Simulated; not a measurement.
## Photoemission of amorphous SiO

Wanted: XPS lines and valence band of amorphous SiO, from a random start taken through short hot and cool dynamics.

Program: an electronic-structure code. Level of theory: DFT, PBE, plane-wave PAW, scalar-relativistic; PAW set soft_1. Results are calculated unless marked as measured.

**1. Starting point**

The cell holds 42 atoms: 21 Si and 21 O. Its edges and angles: a = 8.942 Å, b = 8.942 Å, c = 8.942 Å, α = 90.0°, β = 90.0°, γ = 90.0°. How the cell was made: glass; density 2.15 g/cm³; hottest run set to 3400 K; random start, relaxed, three short dynamics runs, relaxed.

**2. Relaxing the atoms**

Random starting positions are first pushed apart, with loose settings.

The input, input.yaml:

```yaml
crystal:
  lattice:
    - [8.9421172301, 0.0, 0.0]
    - [0.0, 8.9421172301, 0.0]
    - [0.0, 0.0, 8.9421172301]
  atoms:
    - { symbol: Si, position: [0.8050029237, 0.8079407897, 0.515325561] }
    - { symbol: Si, position: [0.2858013801, 0.0539307024, 0.3833688808] }
    - { symbol: Si, position: [0.4084732054, 0.0452751939, 0.0487577107] }
    - { symbol: Si, position: [0.9991761151, 0.6523691116, 0.2345102017] }
    - { symbol: Si, position: [0.8442310376, 0.3924046643, 0.4930230187] }
    - { symbol: Si, position: [0.6766893518, 0.060802713, 0.5555961169] }
    - { symbol: Si, position: [0.679181533, 0.8700885023, 0.2273185252] }
    - { symbol: Si, position: [0.8954482394, 0.872195468, 0.0185172177] }
    - { symbol: Si, position: [0.806215331, 0.3164520874, 0.1490385835] }
    - { symbol: Si, position: [0.6985119903, 0.4485441008, 0.798939491] }
    - { symbol: Si, position: [0.2355164573, 0.3197846543, 0.7998795261] }
    - { symbol: Si, position: [0.5070681389, 0.5063850014, 0.2361941284] }
    - { symbol: Si, position: [0.2401353283, 0.74142167, 0.6743897149] }
    - { symbol: Si, position: [0.9410009752, 0.991676717, 0.7236762547] }
    - { symbol: Si, position: [0.6314361061, 0.9349610942, 0.9236765848] }
    - { symbol: Si, position: [0.0572585967, 0.0027452064, 0.1951595216] }
    - { symbol: Si, position: [0.5013572044, 0.6907757712, 0.6973134824] }
    - { symbol: Si, position: [0.3495038077, 0.3664047989, 0.4167417331] }
    - { symbol: Si, position: [0.3161213493, 0.4943018992, 0.0504504137] }
    - { symbol: Si, position: [0.3960706943, 0.781687436, 0.3225971717] }
    - { symbol: Si, position: [0.9507765882, 0.1133558929, 0.40982849] }
    - { symbol: O, position: [0.801113833, 0.0190834612, 0.0678240445] }
    - { symbol: O, position: [0.4802392117, 0.2489478884, 0.8924385898] }
    - { symbol: O, position: [0.7133279179, 0.1898148452, 0.3322775994] }
    - { symbol: O, position: [0.4252674915, 0.386285254, 0.6821418587] }
    - { symbol: O, position: [0.0673039747, 0.3668071629, 0.9469578933] }
    - { symbol: O, position: [0.3165814192, 0.8868231002, 0.4999310595] }
    - { symbol: O, position: [0.4730159919, 0.4738501286, 0.8810753654] }
    - { symbol: O, position: [0.130645066, 0.5144471675, 0.2495763463] }
    - { symbol: O, position: [0.181855247, 0.8384486872, 0.2440519412] }
    - { symbol: O, position: [0.2645333487, 0.5843867475, 0.2047495645] }
    - { symbol: O, position: [0.5724955611, 0.2816583915, 0.7345873955] }
    - { symbol: O, position: [0.3325627599, 0.5831094197, 0.5849875066] }
    - { symbol: O, position: [0.0884742766, 0.692689587, 0.5211126441] }
    - { symbol: O, position: [0.5219421487, 0.7372709395, 0.0774109698] }
    - { symbol: O, position: [0.5605019684, 0.039111263, 0.2890273537] }
    - { symbol: O, position: [0.962254897, 0.9155364931, 0.4408093117] }
    - { symbol: O, position: [0.066334073, 0.3489854219, 0.5245503945] }
    - { symbol: O, position: [0.8966663232, 0.4691556557, 0.2384463325] }
    - { symbol: O, position: [0.2114160083, 0.6600701616, 0.8207803797] }
    - { symbol: O, position: [0.650133078, 0.5823670659, 0.9456582989] }
    - { symbol: O, position: [0.9395940632, 0.8512465207, 0.8348234348] }
kpoints:
  mp_grid: { grid: [1, 1, 1] }
scf:
  occupations: { method: fermi_dirac, width: 0.1 }
  n_extra_bands: 27
hamiltonian:
  xc: pbe
  pseudopotentials: { kind: paw, paw: { folder: soft_1 } }
output:
  forces: true
basis:
  ecutwfc: 320
relax:
  f_tol: 0.2
  max_steps: 25
```

Command:

```bash
$ dft run input.yaml --threads 8 --pin off --max-ram 23552MiB --backend cpu --events-out ev --progress --plain --runs-dir out
```

Numbers of over 12 decimals in the logs are rounded to 6 here.

Output:

```text
Warning: basis.ecutwfc = 320 eV is below the records' recommended 420 eV, and the density's cutoff is lower with it unless basis.ecutrho_ratio is high enough to keep the records' density cutoff: compare with a run at a higher cutoff
scf.n_extra_bands = 27 over 105 filled bands (N_el = 210.0): the run solves 132 bands
Engine: dft, aarch64-unknown-linux-gnu
Pseudopotentials: kind: paw
Pseudopotential: Si, paw, valence charge 4, recommended cutoff 420 eV (normal), soft_1/Si.paw
Pseudopotential: O, paw, valence charge 6, recommended cutoff 420 eV (normal), soft_1/O.paw
Functional definition: PBE
  parameter kappa = 0.804
  parameter beta = 0.066725
  exchange = pbe_x(kappa = kappa, mu = beta*pi^2/3)
  correlation = pbe_c(beta = beta)
Crystal: 42 atoms, lattice volume = 715.025 Å³
Basis set: ecut = 320 eV, 9315 PW (Γ), exchange–correlation on 108×108×108 points (8 copies of the dense FFT grid, shifted against one another)
Bands: 132, of which v1, the nominal top of the filled ones, is band 105 counted from 1 (104 counted from 0)
Symmetry: 1 space group operations
Space group: P1 (ITA 1), of the structure as read, at distance tolerance 8.9e-5 Å
k-points: 1
Non-local potential: Si, projectors of the file, l = 0: 2, l = 1: 2, l = 2: 1
Non-local potential: O, projectors of the file, l = 0: 2, l = 1: 2, l = 2: 1
PAW form: soft (Blöchl's): semilocal exchange-correlation on the pseudo side does not see the compensation charge
PAW one-centre angular grid: Si, 110 points (default); XC on 64 Gauss nodes
PAW one-centre angular grid: O, 110 points (default); XC on 64 Gauss nodes
Initial density: superposition of atomic densities (chi_scale 0.1, normalization cell, long waves 18 % of neutral atoms (reshape's long-wave potential 1.18 eV rms, cloud 1.77 Å wide))
Initial wavefunctions: pseudopotential atomic-orbital guess
Functional: x = pbe(κ = 0.804, μ = 0.219515), c = pbe(β = 0.066725)
SCF iter   1: F=—  HF=-25232.756787 eV  |F-HF|=—  |Δ(HF+E_count)|=         —  Δρ=1.10e-1  dr2=2.85e2  ethr=3.10e-3  ⟨swp⟩=9.0  Hψ=711  notcnv=0
preconditioner: auto → LDOS  [metal: Δε(μ)=0.161 eV  Ē_g=8.232 eV  σ=0.100 eV  W_gap=0.38  n_scr=146 (ndim 8)  ℏωp=19.6 eV  f_vac=0.017  D(μ)=16.02/eV (n_scr^D=92)  β→1.0]
SCF iter   2: F=—  HF=-25217.316257 eV  |F-HF|=—  |Δ(HF+E_count)|=    1.54e1  Δρ=8.58e-2  dr2=8.02e1  ethr=3.10e-3  ⟨swp⟩=9.0  Hψ=465  notcnv=0  defer=2
SCF iter   3: F=—  HF=-25209.607965 eV  |F-HF|=—  |Δ(HF+E_count)|=    7.71e0  Δρ=2.77e-2  dr2=5.64e0  ethr=3.10e-3  ⟨swp⟩=11.0  Hψ=326  notcnv=0
SCF iter   4: F=—  HF=-25208.845226 eV  |F-HF|=—  |Δ(HF+E_count)|=   7.63e-1  Δρ=8.77e-3  dr2=6.63e-1  ethr=2.69e-3  ⟨swp⟩=2.0  Hψ=169  notcnv=0
SCF iter   5: F=—  HF=-25208.804020 eV  |F-HF|=—  |Δ(HF+E_count)|=   4.12e-2  Δρ=3.53e-3  dr2=1.05e-1  ethr=3.16e-4  ⟨swp⟩=3.0  Hψ=240  notcnv=0
[...]
relax step   5: F+E_penalty+E_count = -25241.69117941 eV  Δ(F+E_penalty+E_count) = -6.245e0 eV  max|allowed force component| = 4.900e0 eV/Å  Δτ_max = 0.1948 Å  (7 SCF iters, dr2 threshold 1.00e-4 eV, accepted)
relax step  10: F+E_penalty+E_count = -25258.08231676 eV  Δ(F+E_penalty+E_count) = -2.303e0 eV  max|allowed force component| = 1.786e0 eV/Å  Δτ_max = 0.1954 Å  (7 SCF iters, dr2 threshold 1.00e-4 eV, accepted)
relax step  15: F+E_penalty+E_count = -25265.76768059 eV  Δ(F+E_penalty+E_count) = -1.672e0 eV  max|allowed force component| = 1.171e0 eV/Å  Δτ_max = 0.1949 Å  (7 SCF iters, dr2 threshold 1.00e-4 eV, accepted)
relax step  20: F+E_penalty+E_count = -25270.39363056 eV  Δ(F+E_penalty+E_count) = -7.075e-1 eV  max|allowed force component| = 1.096e0 eV/Å  Δτ_max = 0.2000 Å  (9 SCF iters, dr2 threshold 1.00e-4 eV, accepted)
relax step  25: F+E_penalty+E_count = -25271.72062894 eV  Δ(F+E_penalty+E_count) = +3.159e-2 eV  max|allowed force component| = 8.254e-1 eV/Å  Δτ_max = 0.2000 Å  (11 SCF iters, rejected (line search))
Step failed. What follows is not a result of the run: it is the report of the last solve that finished, which converged after 11 SCF iterations.
Free energy (F): -25271.720629 eV
Harris-Foulkes:  -25271.720629 eV  (|F-HF|=8.40e-9)
Internal energy: -25271.671618 eV  (E = F + TS)
E sigma→0 (E₀):  -25271.696124 eV
Entropy (-TS):   -0.049011 eV (-1.167 meV/atom)
Fermi energy:    4.845991 eV
--- Per-component energies (eV) ---
  E_band       = -883.314798
  E_kinetic    = 4479.499874
  E_local      = -14003.954082  (includes V_loc(G=0)·N_el)
  E_nonlocal   = 1527.176805
  E_hartree    = 5490.066019
  E_xc         = -2697.407267
  E_vxc        = -2931.156858  (∫ρ·V_xc dr)
  E_paw        = -14149.501944  (= ΣΔE_a)
  E_vpaw       = -935.064427  (= ΣTr[D̂ρ^β])
  E_aug_tail   = 0.048029  (compensation charges beyond the density's cutoff)
  E_ewald      = -5917.599053
  E_smearing   = -0.049011  (= −TS)
  E_closure    = -0.000000  (closes the sum)
  Σ components = -25271.720629   (vs F -25271.720629, Δ=0.00e0)
--- Forces (eV/Å), atoms counted from 1 ---
  atom   1  Si     0.05048126    -0.23875884     0.16199388
  atom   2  Si    -0.08453999    -0.04498516    -0.19757927
  atom   3  Si    -0.01939350     0.10866716     0.21575338
  atom   4  Si     0.23372551    -0.30638957     0.20400388
  atom   5  Si     0.08828008    -0.05109027     0.22191425
  atom   6  Si     0.17769636    -0.07398387    -0.02079537
  atom   7  Si    -0.17837309     0.22171655    -0.63567142
  atom   8  Si    -0.31967074     0.00259574    -0.02120853
[...]
atom  39  O      0.06048211    -0.07119254    -0.07411509
  atom  40  O      0.12087096    -0.01186381    -0.09545780
  atom  41  O      0.05474423     0.12497148     0.20332831
  atom  42  O      0.12084753    -0.02360745     0.16908007
  max |Σ_I F_I| component: 1.65e-4 eV/Å
End of that report.
Error: geometry relaxation did not converge after 25 steps: max|allowed force component| = 3.07e-1 eV/Å (threshold 2.0e-1). Raise `relax.max_steps` over both its present limit and 25, loosen `relax.f_tol`, or start from a geometry closer to equilibrium. Where this run's directory can be resumed (`checkpoint.write`), a resume goes on for up to `relax.max_steps` more
```

Wall time 26 s (8 threads of Arm Neoverse V2, shared host); peak memory 0.44 GiB.

The run stopped before the relaxation met all its tests.

The program's message: “Error: geometry relaxation did not converge after 25 steps: max|allowed force component| = 3.07e-1 eV/Å (threshold 2.0e-1). Raise `relax.max_steps` over both its present limit and 25, loosen `relax.f_ …”

(Part 1 of 7 ends here.)

[Logs are printed without paths, hosts, clocks, repeated set-up lines and the standing remarks that a program may print on its own settings, such as how far it seeks lower states.]

[Hosts, paths, dates, database ids (printed as entryN), source tags and the programs' standing remarks are cut or masked in the printed files.]

[Maps of the electrostatic potential energy from the program leave out the sawtooth potential of an applied field or a dipole correction, so their vacuum need not be flat; work functions include it.]
